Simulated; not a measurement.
**1T-SnSSe bilayer (like faces together) in a perpendicular field**

Wanted: the out-of-plane response of the 1T-SnSSe bilayer (like faces together). A positive field points along +c.

Program: an electronic-structure code. Level of theory: plane-wave DFT, PBE-D3(BJ), built-in PAW, in the first sound run; inputs show where later runs differ. Results are calculated unless marked as measured.

Most raw output is cut from this account.

## 1. The starting structure

The cell holds 6 atoms: 2 Se, 2 Sn and 2 S. Cell: a = 3.785 Å, b = 3.785 Å, c = 45.196 Å, α = 90.0°, β = 90.0°, γ = 120.0°. Regions: layer 1: 1T-SnSSe, 3 atoms (1 Se, 1 Sn and 1 S); layer 2: 1T-SnSSe, 3 atoms (1 Se, 1 Sn and 1 S). Vacuum lies along c.

## 2. Relaxation

The starting cell is a guess, so the in-plane lattice and the atoms are relaxed first, with the slab cut off from its images along the normal.

Contents of input.yaml:

```yaml
crystal:
  lattice:
    - [3.785, 0.0, 0.0]
    - [-1.8925, 3.2779061533, 0.0]
    - [0.0, 0.0, 45.1957420403]
  atoms:
    - { symbol: Se, position: [0.6666666667, 0.3333333333, 0.4214998834] }
    - { symbol: Sn, position: [0.0, 0.0, 0.4470209564] }
    - { symbol: S, position: [0.3333333333, 0.6666666667, 0.4668110328] }
    - { symbol: Se, position: [0.0, 0.0, 0.5785001166] }
    - { symbol: Sn, position: [0.3333333333, 0.6666666667, 0.5529790436] }
    - { symbol: S, position: [0.6666666667, 0.3333333333, 0.5331889672] }
  periodic: [true, true, false]
kpoints:
  mp_grid: { grid: [12, 12, 1] }
hamiltonian:
  xc: pbe
  dispersion: d3bj
scf:
  occupations: { method: fermi_dirac, width: 0.05 }
  convergence: { dr2_threshold: 1.0e-09 }
relax:
  f_tol: 0.004
  max_steps: 90
  cell: {}
output:
  write_potential: true
  write_density: true
  volumetric_format: npy
```

Launch:

```
$ dft run input.yaml --threads 4 --pin off --max-ram 6144MiB --backend cpu --events-out ev --progress --plain --runs-dir out
```

It took 81 s on 4 threads of Intel Xeon Platinum 8559C (Emerald Rapids), shared host; peak memory 1.3 GiB.

The steps of the relaxation:

```csv
step,energy less that of the first step (eV),largest force component (eV/Å),volume (Å³)
1,0.0000,5.1417,560.74
2,-3.4280,2.9817,576.47
3,-4.8053,0.9273,572.32
4,-5.0852,0.2329,565.09
5,-5.1793,0.0809,560.11
6,-5.1982,0.0814,552.73
7,-5.2016,0.0907,550.26
8,-5.2024,0.0025,550.51
9*,-5.2018,0.0026,550.51
10,-5.2018,0.0004,550.20
11*,-5.2018,0.0004,550.20
```

Relaxation steps marked * repeat the geometry before them on a plane-wave basis chosen anew for their cell, so energy and pressure can jump there.

The run keeps the 6 symmetry operations that it works with, so distortions that break them were not tested.

```csv
cell as run,before,after,change
a (Å),3.785,3.749,-0.9 %
b (Å),3.785,3.749,-0.9 %
```

The atoms that moved most (Å, along periodic axes as changes of fractional coordinates times the final cell, across vacuum about the mean position):

```csv
atom,dx,dy,dz,length
Se1,0.000,0.000,-0.930,0.930
Se4,0.000,0.000,0.929,0.929
Sn5,0.000,0.000,0.465,0.465
Sn2,0.000,0.000,-0.464,0.464
S6,0.000,0.000,-0.100,0.100
S3,0.000,0.000,0.100,0.100
```

Final coordinates:

```cif
data_structure
_symmetry_space_group_name_H-M 'P 1'
_symmetry_Int_Tables_number 1
_cell_length_a 3.7493
_cell_length_b 3.7493
_cell_length_c 45.1957
_cell_angle_alpha 90.000
_cell_angle_beta 90.000
_cell_angle_gamma 120.000
_cell_volume 550.20
loop_
_atom_site_label
_atom_site_type_symbol
_atom_site_fract_x
_atom_site_fract_y
_atom_site_fract_z
_atom_site_occupancy
Se1 Se 0.66667 0.33333 0.40092 1
Sn2 Sn 0.00000 0.00000 0.43675 1
S3 S 0.33333 0.66667 0.46903 1
Se4 Se 0.00000 0.00000 0.59906 1
Sn5 Sn 0.33333 0.66667 0.56327 1
S6 S 0.66667 0.33333 0.53097 1
```

The lattice constant a goes from 3.785 to 3.749 Å.

## 3. Atoms held, field 0

A sawtooth potential applies the field, turning back in the middle of the vacuum. With the dipole correction the typed value is the field outside the slab. The induced dipole is small, so the SCF threshold is tight.

The cell differs from the one that the last finished run ended in (c 45.196 → 26.955 Å).

Contents of input.yaml:

```yaml
crystal:
  lattice:
    - [3.7492781679, 0.0, 0.0]
    - [-1.874639084, 3.2469701393, 0.0]
    - [0.0, 0.0, 26.9548025151]
  atoms:
    - { symbol: Se, position: [0.6666666667, 0.3333333333, 0.3338922626] }
    - { symbol: Sn, position: [0.0, 0.0, 0.3939609509] }
    - { symbol: S, position: [0.3333333333, 0.6666666667, 0.4480828569] }
    - { symbol: Se, position: [0.0, 0.0, 0.6661077374] }
    - { symbol: Sn, position: [0.3333333333, 0.6666666667, 0.6061044216] }
    - { symbol: S, position: [0.6666666667, 0.3333333333, 0.5519388429] }
kpoints:
  mp_grid: { grid: [12, 12, 1] }
  band_path:
    path: [[0, 0, 0], [0.5, 0, 0], [0.33333333, 0.33333333, 0], [0, 0, 0]]
    npoints: 16
hamiltonian:
  xc: pbe
  dispersion: d3bj
scf:
  occupations: { method: fermi_dirac, width: 0.02585 }
  convergence: { dr2_threshold: 1.0e-10 }
efield:
  axis: 3
  dipole_correction: true
  ramp_position: 0.97
  ramp_width: 0.06
  amplitude: 0
output:
  dos: { projected: true, e_range: [-6, 5] }
  bader: true
  write_potential: true
  write_density: true
  volumetric_format: npy
  elf: true
```

Run time: 16 s. Hardware: 4 threads; peak memory 1.1 GiB; 63 s of CPU time.

This step gave:

```
dipole along the normal            : 0.002524 e·Å
gap along the path                 : 0.8268 eV
smallest direct gap along the path : 1.217 eV
step between the vacuum levels     : -0.03752 eV
ionisation energy, upper face      : 5.957 eV
electron affinity, upper face      : 5.130 eV
ionisation energy, lower face      : 5.994 eV
gap, the smaller of path and mesh  : 0.8268 eV
```

Running mean over a fixed 2.7 Å (it still follows the layers) of the planar mean; the ramp of the sawtooth is left out. The electron's electrostatic potential energy less the Fermi level by z:

```csv
z (Å),electron's electrostatic potential energy less the Fermi level (eV)
3.5,5.57
4.0,5.57
4.5,5.57
5.0,5.57
5.5,5.56
6.0,5.53
6.5,5.40
7.0,4.81
7.5,3.51
8.0,1.96
8.5,0.194
9.0,-1.48
9.5,-2.49
10.0,-3.11
10.5,-3.66
11.0,-3.88
11.5,-3.30
12.0,-2.16
12.5,-0.755
13.0,0.606
13.5,0.980
14.0,0.509
14.5,-0.923
15.0,-2.30
15.5,-3.42
16.0,-3.94
16.5,-3.66
17.0,-3.11
17.5,-2.46
18.0,-1.40
18.5,0.314
19.0,2.06
19.5,3.60
20.0,4.86
20.5,5.39
21.0,5.50
21.5,5.52
22.0,5.53
22.5,5.53
23.0,5.53
23.5,5.53
```

The density of states has structure finer than the step of the table below, so its rows give means over 0.2 eV, whole bins alone (the curve runs from -6 to 2.38 eV). Peaks (eV: height): -2.77: 6.40, -1.86: 5.80, -1.59: 8.99, -1.48: 15.0, -1.09: 12.1, 1.50: 8.32, 1.94: 8.52.

The density of states by energy, zero at the Fermi level of the run, which the smearing sets inside the gap; means over each step:

energy (eV), density of states (states/eV a cell) and a bar:
```
     -5.8        0.8 ###
     -5.6        0.0 
     -5.4        0.0 
     -5.2        0.0 
     -5.0        1.3 ####
     -4.8        3.4 ###########
     -4.6        4.1 ##############
     -4.4        2.7 #########
     -4.2        2.0 #######
     -4.0        2.9 #########
     -3.8        2.9 ##########
     -3.6        3.3 ###########
     -3.4        3.6 ############
     -3.2        5.2 #################
     -3.0        5.8 ###################
     -2.8        5.5 ##################
     -2.6        4.1 #############
     -2.4        3.2 ##########
     -2.2        2.6 ########
     -2.0        3.0 ##########
     -1.8        4.3 ##############
     -1.6        6.2 ####################
     -1.4        6.1 ####################
     -1.2        7.4 ########################
     -1.0        9.2 ##############################
     -0.8        5.1 #################
     -0.6        3.7 ############
     -0.4        1.2 ####
     -0.2        0.0 
      0.0        0.0 
      0.2        0.0 
      0.4        0.1 
      0.6        0.7 ##
      0.8        1.5 #####
      1.0        1.9 ######
      1.2        2.3 ########
      1.4        4.0 #############
      1.6        4.2 ##############
      1.8        3.2 ##########
      2.0        1.8 ######
      2.2        0.0
```

Projected DOS per atom over height of the atomic layer and energy from the Fermi level. Layers: Se Sn S S Sn Se from below.

Ten even steps from '_' (0.00 states/eV) to '@' (2.01 states/eV), each cell a mean:
```
____________
::--::::--::
------::----
............
________..__
____________
____________
==__....__--
%%__****__@@
@@__%%**__%%
##__++##__%%
::__--==__--
::..----..::
==::++++::==
==--++**--==
::::----::::
::..::--..::
....::::....
::--------::
________..__
____________
____________
```
Columns: height of the atomic layer (Å) from 9 to 18.0 (not evenly spaced); rows upwards: energy from the Fermi level (eV) from -5.96 to 2.32.

Electronic bands along the path, in eV, zero at the Fermi level of the run, which the smearing sets inside the gap:

```csv
point,band 33,band 34,band 35,band 36,band 37,band 38,band 39,band 40
Γ,-0.47,-0.47,-0.42,-0.42,1.08,1.76,2.80,2.91
halfway,-1.64,-0.96,-0.72,-0.59,1.41,1.63,3.74,3.98
M,-1.44,-1.16,-1.00,-0.81,0.40,0.66,3.68,3.81
halfway,-1.65,-1.47,-1.23,-1.07,1.22,1.31,4.57,4.77
K,-1.74,-1.52,-1.37,-1.10,1.54,1.57,4.68,4.95
halfway,-1.57,-1.46,-1.21,-0.68,1.73,1.92,4.43,4.45
Γ,-0.47,-0.47,-0.42,-0.42,1.08,1.76,2.80,2.91
```

ELF in the ca plane at fractional y = 0.000, with atoms of Sn and Se within 0.2 Å of it. It is the smooth field of the valence electrons, not physical close to the nuclei.

Values, 6 rows by 16 columns, each cell a mean:
```
0.24 0.11 0.21 0.12 0.01 0.04 0.06 0.29 0.64 0.68 0.74 0.21 0.01 0.00 0.00 0.00
0.48 0.27 0.36 0.42 0.07 0.34 0.36 0.26 0.64 0.72 0.47 0.07 0.00 0.00 0.00 0.00
0.64 0.23 0.49 0.69 0.15 0.64 0.63 0.25 0.26 0.18 0.06 0.01 0.00 0.00 0.00 0.00
0.62 0.25 0.47 0.64 0.13 0.59 0.59 0.25 0.37 0.35 0.15 0.01 0.00 0.00 0.00 0.00
0.38 0.24 0.30 0.29 0.05 0.21 0.24 0.27 0.70 0.78 0.60 0.12 0.00 0.00 0.00 0.00
0.22 0.06 0.18 0.09 0.01 0.02 0.03 0.29 0.57 0.59 0.77 0.23 0.01 0.00 0.00 0.00
```
Columns run along c (16.0 Å, from fractional 0.34 to 0.93 of the cell), rows up along a (3.7 Å). Atoms in or near the plane, at fractional coordinates: Sn at (0.39, 0.00), Se at (0.67, 0.00).

Electrostatic potential energy in the ca plane at fractional y = 0.000, with atoms of Sn and Se within 0.2 Å of it. With pseudopotentials it is smooth inside the atoms' cores, unlike the true potential.

Ten even steps from '0' (-17 eV) to '9' (6 eV), each cell a mean:
```
85069922689999999988872033028999999999999999
86202104789999999888875000169999999999999999
87642257889999998877677644689999999999999999
77777777788999987765557788899999999999999999
67788887778999876664346889999999999999999999
67788887778999877765456889999999999999999999
77765567889999988776667777899999999999999999
87410026889999998887776311379999999999999999
86137603789999999988873011048999999999999999
84079931689999999998871144128999999999999999
```
Columns run along c (16.0 Å, from fractional 0.34 to 0.93 of the cell; values clipped at the 3rd and 97th percentile), rows up along a (3.7 Å). Atoms in or near the plane, at fractional coordinates: Sn at (0.39, 0.00), Se at (0.67, 0.00).

Valence density in the ca plane at fractional y = 0.000, with atoms of Sn and Se within 0.2 Å of it. It is the smooth field of the valence electrons, not physical close to the nuclei.

Ten steps, logarithmic in the rise over the least value, from '0' (0 e/Å³) to '9' (14 e/Å³), each cell a mean:
```
00000000000000000000125898521000000000001247
00000000000000000001123565321000000000011234
00000000000000000011222232221100000111111223
00000000000000000112222111222210001222222211
00000000000000000122221111122211011233222211
00000000000000000112221111222210011222222211
00000000000000000011222222222110001122212222
00000000000000000001122444221100000011111223
00000000000000000000124687421000000000001236
00000000000000000000125899621000000000001248
```
Columns run along c (16.0 Å, from fractional 0.07 to 0.66 of the cell), rows up along a (3.7 Å). Atoms in or near the plane, at fractional coordinates: Sn at (0.39, 0.00).

The gap is 0.83 eV, with the valence edge 5.96 eV and the conduction edge 5.13 eV under the upper vacuum level.

## 4. Single point, field 0.1 V/Å

Changes to input.yaml since step 3:

```diff
@@ -28,6 +28,4 @@
   ramp_width: 0.06
-  amplitude: 0
+  amplitude: 0.1
 output:
-  dos: { projected: true, e_range: [-6, 5] }
-  bader: true
   write_potential: true
@@ -35,2 +33 @@
   volumetric_format: npy
-  elf: true
```

Run time: 8.3 s. Hardware: 4 threads; peak memory 1 GiB; 32 s of CPU time.

The dipole is 0.0719 e·Å, 0.0694 e·Å from its value without field, and the gap 0.836 eV.

## 5. Single point, field -0.1 V/Å

Changes to input.yaml since step 4:

```diff
@@ -28,3 +28,3 @@
   ramp_width: 0.06
-  amplitude: 0.1
+  amplitude: -0.1
 output:
```

Elapsed: 8.7 s, on 4 threads; peak memory 1 GiB.

The dipole is -0.0668 e·Å, -0.0694 e·Å from its value without field, and the gap 0.762 eV.

## 6. Atoms held, field 0.2 V/Å

Changes to input.yaml since step 5:

```diff
@@ -28,3 +28,3 @@
   ramp_width: 0.06
-  amplitude: -0.1
+  amplitude: 0.2
 output:
```

Elapsed: 8.5 s, on 4 threads; peak memory 1 GiB.

The dipole is 0.141 e·Å, 0.139 e·Å from its value without field, and the gap 0.790 eV.

## 7. Single point, field -0.2 V/Å

Changes to input.yaml since step 6:

```diff
@@ -28,3 +28,3 @@
   ramp_width: 0.06
-  amplitude: 0.2
+  amplitude: -0.2
 output:
```

Run time: 8.9 s. Hardware: 4 threads; peak memory 1 GiB; 35 s of CPU time.

The dipole is -0.136 e·Å, -0.139 e·Å from its value without field, and the gap 0.691 eV.

## 8. Atoms held, field 0.35 V/Å

Changes to input.yaml since step 7:

```diff
@@ -28,4 +28,6 @@
   ramp_width: 0.06
-  amplitude: -0.2
+  amplitude: 0.35
 output:
+  dos: { projected: true, e_range: [-6, 5] }
+  bader: true
   write_potential: true
@@ -33 +35,2 @@
   volumetric_format: npy
+  elf: true
```

The job ended after 19 s (4 threads; peak memory 1.1 GiB; 73 s of CPU time).

The dipole is 0.246 e·Å, 0.243 e·Å from its value without field, and the gap 0.701 eV.

## 9. Response, atoms held

This step: plane-wave DFT, PBE-D3(BJ), built-in PAW; response to a field along the normal, atoms held.

The dipoles give the slope, and the difference of two potentials shows where the field is screened.

This step gave:

```yaml
equivalent_conductor_thickness_p_eps_0ae: 10.31 Å
distance_between_the_outer_atoms: 8.955 Å
```

Dipole of the cell against applied field:

```csv
applied field (V/Å),dipole of the cell (e·Å)
-0.200,-0.136
-0.100,-0.0668
0.000,0.00252
0.100,0.0719
0.200,0.141
0.350,0.246
```

Local field over the applied field, running mean. From the potentials at -0.1 and 0.1 V/Å; running mean over 2.5 Å. The local field over applied field by z:

```csv
z (Å),local field over applied field
4.5,0.999
5.0,0.996
5.5,0.988
6.0,0.966
6.5,0.911
7.0,0.802
7.5,0.643
8.0,0.464
8.5,0.286
9.0,0.147
9.5,0.0758
10.0,0.0530
10.5,0.0459
11.0,0.0572
11.5,0.0805
12.0,0.119
12.5,0.174
13.0,0.224
13.5,0.241
14.0,0.223
14.5,0.171
15.0,0.116
15.5,0.0784
16.0,0.0538
16.5,0.0437
17.0,0.0534
17.5,0.0801
18.0,0.158
18.5,0.302
19.0,0.481
19.5,0.659
20.0,0.814
20.5,0.919
21.0,0.969
21.5,0.989
22.0,0.996
22.5,0.999
```

Electrons, planar mean, per unit field. The induced electron density by z:

```csv
z (Å),induced electron density (e/Å³ per V/Å)
4.5,4.9e-6
5.0,1.7e-5
5.5,5.3e-5
6.0,1.6e-4
6.5,4.5e-4
7.0,0.00114
7.5,0.00249
8.0,0.00358
8.5,0.00202
9.0,9.0e-4
9.5,3.9e-4
10.0,-9.7e-4
10.5,-2.8e-4
11.0,6.5e-4
11.5,2.1e-4
12.0,-7.8e-4
12.5,-0.00129
13.0,-0.00154
13.5,7.4e-5
14.0,0.00155
14.5,0.00119
15.0,9.0e-4
15.5,-3.3e-4
16.0,-6.5e-4
16.5,3.7e-4
17.0,9.7e-4
17.5,-5.2e-4
18.0,-9.9e-4
18.5,-0.00218
19.0,-0.00352
19.5,-0.00235
20.0,-0.00106
20.5,-4.1e-4
21.0,-1.5e-4
21.5,-4.8e-5
22.0,-1.5e-5
22.5,-4.5e-6
```

The smaller of the gaps on the path and on the k-mesh, counted as 0 under 0.03 eV. Gap against applied field:

```csv
applied field (V/Å),gap (eV)
-0.200,0.691
-0.100,0.762
0.000,0.827
0.100,0.836
0.200,0.790
0.350,0.701
```

By hand: between -0.1 and 0.1 V/Å the dipole changes by 0.1387 e·Å, a slope of 0.6937 e·Å²/V. A perfect conductor of thickness t has p = ε₀AEt, so t = 180.95 × 0.6937 / 12.174 = 10.31 Å (e/ε₀ = 180.95 V·Å, A in Å²).

The induced dipole is that of a conductor 10.31 Å thick.

## 10. With spin-orbit coupling

This step: plane-wave DFT, PBE, fully relativistic PAW with spin-orbit coupling.

Heavy atoms split their bands by spin-orbit coupling, so this run uses fully relativistic files and two-component states.

Changes to input.yaml since step 8:

```diff
@@ -19,6 +19,9 @@
   xc: pbe
-  dispersion: d3bj
+  pseudopotentials: { kind: paw_fr }
+magnetization:
+  noncollinear: true
+  spin_orbit: true
 scf:
   occupations: { method: fermi_dirac, width: 0.02585 }
-  convergence: { dr2_threshold: 1.0e-10 }
+  convergence: { dr2_threshold: 1.0e-09 }
 efield:
@@ -28,6 +31,4 @@
   ramp_width: 0.06
-  amplitude: 0.35
+  amplitude: 0
 output:
-  dos: { projected: true, e_range: [-6, 5] }
-  bader: true
   write_potential: true
@@ -35,2 +36 @@
   volumetric_format: npy
-  elf: true
```

It took 68 s on 4 threads; peak memory 3 GiB.

This step gave:

| Item | Value |
| --- | --- |
| dipole along the normal | 0.002518 e·Å |
| gap along the path | 0.6943 eV |
| smallest direct gap along the path | 1.211 eV |
| step between the vacuum levels | -0.03743 eV |
| ionisation energy, upper face | 5.811 eV |
| electron affinity, upper face | 5.117 eV |
| ionisation energy, lower face | 5.849 eV |
| gap, the smaller of path and mesh | 0.6943 eV |

Electronic bands along the path, in eV, zero at the Fermi level of the run, which the smearing sets inside the gap:

```csv
point,band 69,band 70,band 71,band 72,band 73,band 74,band 75,band 76
Γ,-0.38,-0.38,-0.34,-0.34,1.04,1.04,1.72,1.72
halfway,-0.76,-0.75,-0.63,-0.63,1.35,1.37,1.57,1.59
M,-1.03,-1.03,-0.85,-0.85,0.36,0.36,0.61,0.61
halfway,-1.29,-1.28,-1.14,-1.08,1.14,1.19,1.24,1.30
K,-1.43,-1.42,-1.16,-1.14,1.45,1.48,1.53,1.56
halfway,-1.25,-1.24,-0.75,-0.69,1.65,1.71,1.85,1.90
Γ,-0.38,-0.38,-0.34,-0.34,1.04,1.04,1.72,1.72
```

The gap is 0.69 eV, with the valence edge 5.81 eV and the conduction edge 5.12 eV under the upper vacuum level.

(Part 1 of 2 ends here.)

[Logs are printed without paths, hosts, clocks, repeated set-up lines and the standing remarks that a program may print on its own settings, such as how far it seeks lower states.]

[Hosts, paths, dates, database ids (printed as entryN), source tags and the programs' standing remarks are cut or masked in the printed files.]

[Maps of the electrostatic potential energy from the program leave out the sawtooth potential of an applied field or a dipole correction, so their vacuum need not be flat; planar profiles and work functions include it.]

[The density of states shown here was stored with 400 of the rows of the run's finer table, so its peaks can read low, often by over a quarter, or be missed, and its means over a window can be off by a tenth or more.]
